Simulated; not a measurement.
# Simulated STM of Cu(211), part 2 of 2

Wanted: filled- and empty-state images of Cu(211).

Plane-wave DFT, r2SCAN, built-in PAW (the session's first sound run).

So far, work function, upper face (eV): step 2 (relaxation, r2SCAN) 4.53; step 3 (images and spectra, r2SCAN) 4.55; step 4 (another functional: hamiltonian.xc = "rpbe") 4.38.

## (5) Another functional: hamiltonian.xc = "pbe"

This step: plane-wave DFT, PBE, built-in PAW; Tersoff-Hamann images, but for the change named below.

The geometry is kept and the functional is PBE; other changes against the main runs: but for the change named below files and cutoff 500 → 420.

input.yaml

```yaml
crystal:
  lattice:
    - [2.55265548, 0.0, 0.0]
    - [0.0, 6.25270342, 0.0]
    - [0.0, 0.0, 25.8426579714]
  atoms:
    - { symbol: Cu, position: [0.5, 0.0, 0.3289135355] }
    - { symbol: Cu, position: [0.0, 0.66666667, 0.3574279462] }
    - { symbol: Cu, position: [0.5, 0.33333333, 0.385942357] }
    - { symbol: Cu, position: [0.0, 0.0, 0.4144567677] }
    - { symbol: Cu, position: [0.5, 0.6631823462, 0.4415989745] }
    - { symbol: Cu, position: [0.0, 0.3310457879, 0.4701656974] }
    - { symbol: Cu, position: [0.5, -0.0032685115, 0.4975835956] }
    - { symbol: Cu, position: [0.0, 0.6631235676, 0.5261332552] }
    - { symbol: Cu, position: [0.5, 0.33224107, 0.5539223009] }
    - { symbol: Cu, position: [0.0, -0.0063517403, 0.5807109945] }
    - { symbol: Cu, position: [0.5, 0.6646967732, 0.6119013946] }
    - { symbol: Cu, position: [0.0, 0.3357961743, 0.6368575378] }
    - { symbol: Cu, position: [0.5, 0.0107449947, 0.6605481925] }
kpoints:
  mp_grid: { grid: [24, 10, 1] }
hamiltonian:
  xc: pbe
scf:
  occupations: { method: fermi_dirac, width: 0.05 }
  convergence: { dr2_threshold: 1.0e-09 }
  n_extra_bands: 26
efield:
  axis: 3
  dipole_correction: true
  ramp_position: 0.97
  ramp_width: 0.06
output:
  band_densities: [{ e_range: [-1.0, 0] }, { e_range: [0, 1.0] }]
  write_potential: true
  write_density: true
  volumetric_format: npy
```

Command:

```bash
$ dft run input.yaml --threads 4 --pin off --max-ram 12288MiB --backend cpu --events-out ev --progress --plain --runs-dir out
```

Wall time 5.1 min (4 threads of Arm Neoverse V1, shared host); peak memory 4.8 GiB; 20 min of CPU time.

Numbers from this step:

| Item | Value |
| --- | --- |
| energy at zero smearing | -86124.1184 eV |
| work function, upper face | 4.550 eV |
| work function, lower face | 4.508 eV |
| dipole along the normal | -0.003680 e·Å |
| decay constant at -1 V | 1.164 Å⁻¹ |
| decay constant at +1 V | 1.096 Å⁻¹ |
| step between the vacuum levels | 0.04172 eV |

Tip height over the top atom over a1 and a2. Constant current at the density 1.362e-04 e/Å^3, sample bias -1 V.

Ten even steps from '_' (2.60 Å) to '@' (3.22 Å):
```
@@@@@@@@@@@@@@@@@@@@@@@@@@@@@@@@@@@@
%%%%%%%%%%%%@@@@@@@@@@@@@@%%%%%%%%%%
########%%%%%%%%%%%%%%%%%%%%%%######
****************######**************
++++++++++++++++++++++++++++++++++++
--------------==========------------
::::::::::::::::::::::::::::::::::::
________......................______
____________________________________
____________________________________
____________________________________
....................................
::::::::::::::::::::::::::::::::::::
------------------------------------
====================================
++++++++++++++++++++++++++++++++++++
**************##########************
##############%%%%%%%%%%############
%%%%%%%%%%%%%%%%%%%%%%%%%%%%%%%%%%%%
@@@@@@@@@@@@@@@@@@@@@@@@@@@@@@@@@@@@
@@@@@@@@@@@@@@@@@@@@@@@@@@@@@@@@@@@@
@@@@@@@@@@@@@@@@@@@@@@@@@@@@@@@@@@@@
@@@@@@@@@@@@@@@@@@@@@@@@@@@@@@@@@@@@
```
Columns: a1 from 0 to 0.944; rows upwards: a2 from 0 to 0.978.

Tip height over the top atom over a1 and a2. Constant current at the density 2.636e-04 e/Å^3, sample bias +1 V.

Ten even steps from '0' (2.48 Å) to '9' (3.27 Å):
```
999999999999999999
888888889998888888
777888888888888877
666666666666666666
555555555555555555
333333333333333333
222222222222222222
000000000000000000
000000000000000000
000000000000000000
000000000000000000
111111111111111111
222222222222222222
333333333333333333
555555555555555555
666666666666666666
777777777777777777
888888888888888888
888899999999999888
999999999999999999
999999999999999999
999999999999999999
999999999999999999
```
Columns: a1 from 0 to 0.944; rows upwards: a2 from 0 to 0.978.

The work function comes to 4.55 eV, -0.00 eV from the first level.

## (6) Varying the input

This step: plane-wave DFT, r2SCAN, built-in PAW; Tersoff-Hamann images.

A run with a changed input: it repeats the earlier run that gave the images with kpoints.mp_grid.grid from [24, 10, 1] to [6, 3, 1]; its output block differs too.

input.yaml, as its differences from that of step 5:

```diff
@@ -20,5 +20,5 @@
 kpoints:
-  mp_grid: { grid: [24, 10, 1] }
+  mp_grid: { grid: [6, 3, 1] }
 hamiltonian:
-  xc: pbe
+  xc: r2scan
 scf:
```

Wall time 83 s (4 threads); peak memory 2.4 GiB.

| quantity | this run | earlier run | difference |
| --- | --- | --- | --- |
| work function, upper face (eV) | 4.479 | 4.553 | -0.074 |
| work function, lower face (eV) | 4.432 | 4.502 | -0.070 |
| dipole along the normal (e·Å) | -0.004151 | -0.004469 | 3.2e-4 |
| decay constant at -1 V (Å⁻¹) | 1.188 | 1.188 | -1.3e-4 |
| corrugation at -1 V, setpoint from 3 Å (Å) | 0.6556 | 0.5680 | 0.088 |
| decay constant at +1 V (Å⁻¹) | 1.104 | 1.118 | -0.014 |
| corrugation at +1 V, setpoint from 3 Å (Å) | 0.7203 | 0.7223 | -0.0020 |

What moves beyond 0.01 in its unit (for the dipole 0.5 % and 5e-5 e·Å, for corrugations under 0.1 Å a tenth of their size): corrugation at -1 V, setpoint from 3 Å (+0.0876 Å), work function, upper face (-0.0736 eV), work function, lower face (-0.07 eV), dipole along the normal (+0.000317 e·Å) and decay constant at +1 V (-0.0142 Å⁻¹).

The change shows in the results, which are not taken further.

## (7) A changed input

Another changed input: it repeats the earlier run that gave the images with crystal.symmetry to detect: false, scf.occupations.method from fermi_dirac to gaussian and scf.occupations.width from 0.05 to 0.1; its output block differs too.

input.yaml, as its differences from that of step 6:

```diff
@@ -19,4 +19,5 @@
     - { symbol: Cu, position: [0.5, 0.0107449947, 0.6605481925] }
+  symmetry: { detect: false }
 kpoints:
-  mp_grid: { grid: [6, 3, 1] }
+  mp_grid: { grid: [24, 10, 1] }
 hamiltonian:
@@ -24,3 +25,3 @@
 scf:
-  occupations: { method: fermi_dirac, width: 0.05 }
+  occupations: { method: gaussian, width: 0.1 }
   convergence: { dr2_threshold: 1.0e-09 }
```

Run time: 18 min. Hardware: 4 threads; peak memory 9.3 GiB.

Numbers from this step:

```
energy at zero smearing        : -86202.4288 eV
work function, upper face      : 4.554 eV
work function, lower face      : 4.503 eV
dipole along the normal        : -0.004493 e·Å
decay constant at -1 V         : 1.188 Å⁻¹
decay constant at +1 V         : 1.118 Å⁻¹
step between the vacuum levels : 0.05093 eV
```

Tip height over the top atom over a1 and a2. Constant current at the density 1.279e-04 e/Å^3, sample bias -1 V.

Values in Å, 12 rows by 16 columns, each cell a mean:
```
3.14 3.14 3.14 3.14 3.15 3.15 3.15 3.15 3.15 3.15 3.15 3.15 3.15 3.14 3.14 3.14
3.03 3.03 3.03 3.03 3.04 3.04 3.04 3.04 3.04 3.04 3.04 3.04 3.04 3.03 3.03 3.03
2.88 2.88 2.88 2.88 2.88 2.88 2.89 2.89 2.89 2.89 2.89 2.88 2.88 2.88 2.88 2.88
2.72 2.72 2.72 2.73 2.73 2.73 2.73 2.73 2.73 2.73 2.73 2.73 2.73 2.73 2.72 2.72
2.65 2.65 2.65 2.65 2.65 2.65 2.65 2.65 2.65 2.65 2.65 2.65 2.65 2.65 2.65 2.65
2.68 2.68 2.68 2.68 2.68 2.68 2.68 2.68 2.68 2.68 2.68 2.68 2.68 2.68 2.68 2.68
2.79 2.79 2.79 2.78 2.78 2.78 2.78 2.78 2.78 2.78 2.78 2.78 2.78 2.78 2.79 2.79
2.91 2.91 2.91 2.91 2.91 2.91 2.91 2.91 2.91 2.91 2.91 2.91 2.91 2.91 2.91 2.91
3.04 3.04 3.04 3.04 3.04 3.04 3.04 3.04 3.04 3.04 3.04 3.04 3.04 3.04 3.04 3.04
3.13 3.13 3.13 3.13 3.14 3.14 3.14 3.14 3.14 3.14 3.14 3.14 3.14 3.13 3.13 3.13
3.19 3.19 3.19 3.19 3.19 3.19 3.20 3.20 3.20 3.20 3.20 3.19 3.19 3.19 3.19 3.19
3.19 3.19 3.19 3.20 3.20 3.20 3.20 3.20 3.20 3.20 3.20 3.20 3.20 3.20 3.19 3.19
```
Columns: a1 from 0 to 0.95; rows upwards: a2 from 0 to 0.958.

Tip height over the top atom over a1 and a2. Constant current at the density 2.411e-04 e/Å^3, sample bias +1 V.

Ten even steps from '0' (2.53 Å) to '9' (3.25 Å):
```
99999999999999999999
88888888888888888888
77777777777777777777
66666666666666666666
44444444444444444444
33333333333333333333
11111111111111111111
00000000000000000000
00000000000000000000
00000000000000000000
00000000000000000000
11111111111111111111
22222222222222222222
33333333333333333333
44444444444444444444
55555555555555555555
66666666666666666666
77777777777777777777
88888888888888888888
99999999999999999999
99999999999999999999
99999999999999999999
99999999999999999999
99999999999999999999
```
Columns: a1 from 0 to 0.95; rows upwards: a2 from 0 to 0.958.

| quantity | this run | earlier run | difference |
| --- | --- | --- | --- |
| work function, upper face (eV) | 4.554 | 4.553 | 8.1e-4 |
| work function, lower face (eV) | 4.503 | 4.502 | 5.4e-4 |
| dipole along the normal (e·Å) | -0.004493 | -0.004469 | -2.4e-5 |
| decay constant at -1 V (Å⁻¹) | 1.188 | 1.188 | -3.5e-5 |
| corrugation at -1 V, setpoint from 3 Å (Å) | 0.5680 | 0.5680 | -2.2e-5 |
| decay constant at +1 V (Å⁻¹) | 1.118 | 1.118 | -1.5e-5 |
| corrugation at +1 V, setpoint from 3 Å (Å) | 0.7223 | 0.7223 | -7.2e-5 |

Nothing in the table moves by 0.01 in its unit (for the dipole 0.5 % and 5e-5 e·Å).

## (8) Summary of results

| Quantity | Value |
| --- | --- |
| work function | 4.55 eV |
| filled states, sample bias -0.3 V, setpoint the mean density at 3 Å | corrugation 0.60 Å, highest over Cu |
| filled states, sample bias -0.3 V, setpoint the mean density at 4.5 Å | corrugation 0.36 Å, highest over Cu |
| filled states, sample bias -1 V, setpoint the mean density at 3 Å | corrugation 0.57 Å, highest over Cu |
| filled states, sample bias -1 V, setpoint the mean density at 4.5 Å | corrugation 0.35 Å, highest over Cu |
| filled states, sample bias -2 V, setpoint the mean density at 3 Å | corrugation 0.65 Å, highest over Cu |
| filled states, sample bias -2 V, setpoint the mean density at 4.5 Å | corrugation 0.40 Å, highest over Cu |
| empty states, sample bias +0.3 V, setpoint the mean density at 3 Å | corrugation 0.67 Å, highest over Cu |
| empty states, sample bias +0.3 V, setpoint the mean density at 4.5 Å | corrugation 0.48 Å, highest over Cu |
| empty states, sample bias +1 V, setpoint the mean density at 3 Å | corrugation 0.72 Å, highest over Cu |
| empty states, sample bias +1 V, setpoint the mean density at 4.5 Å | corrugation 0.54 Å, highest over Cu |
| empty states, sample bias +2 V, setpoint the mean density at 3 Å | corrugation 0.84 Å, highest over Cu |
| empty states, sample bias +2 V, setpoint the mean density at 4.5 Å | corrugation 0.60 Å, highest over Cu |

The bright spots lie over Cu in the filled states and over Cu in the empty states, with corrugations from 0.35 to 0.84 Å. Between 3 and 5 Å the density falls as exp(−2κz) with κ from 1.01 to 1.24 Å⁻¹, so the current drops by a factor of 7.5 to 12 per ångström. On this stepped face the corrugation is mostly the profile of the step. The Tersoff-Hamann model takes an s-wave tip and leaves out forces between tip and sample. The in-plane cell was held at the value typed in, not relaxed.

[Logs are printed without paths, hosts, clocks, repeated set-up lines and the standing remarks that a program may print on its own settings, such as how far it seeks lower states.]

[Hosts, paths, dates, database ids (printed as entryN), source tags and the programs' standing remarks are cut or masked in the printed files.]
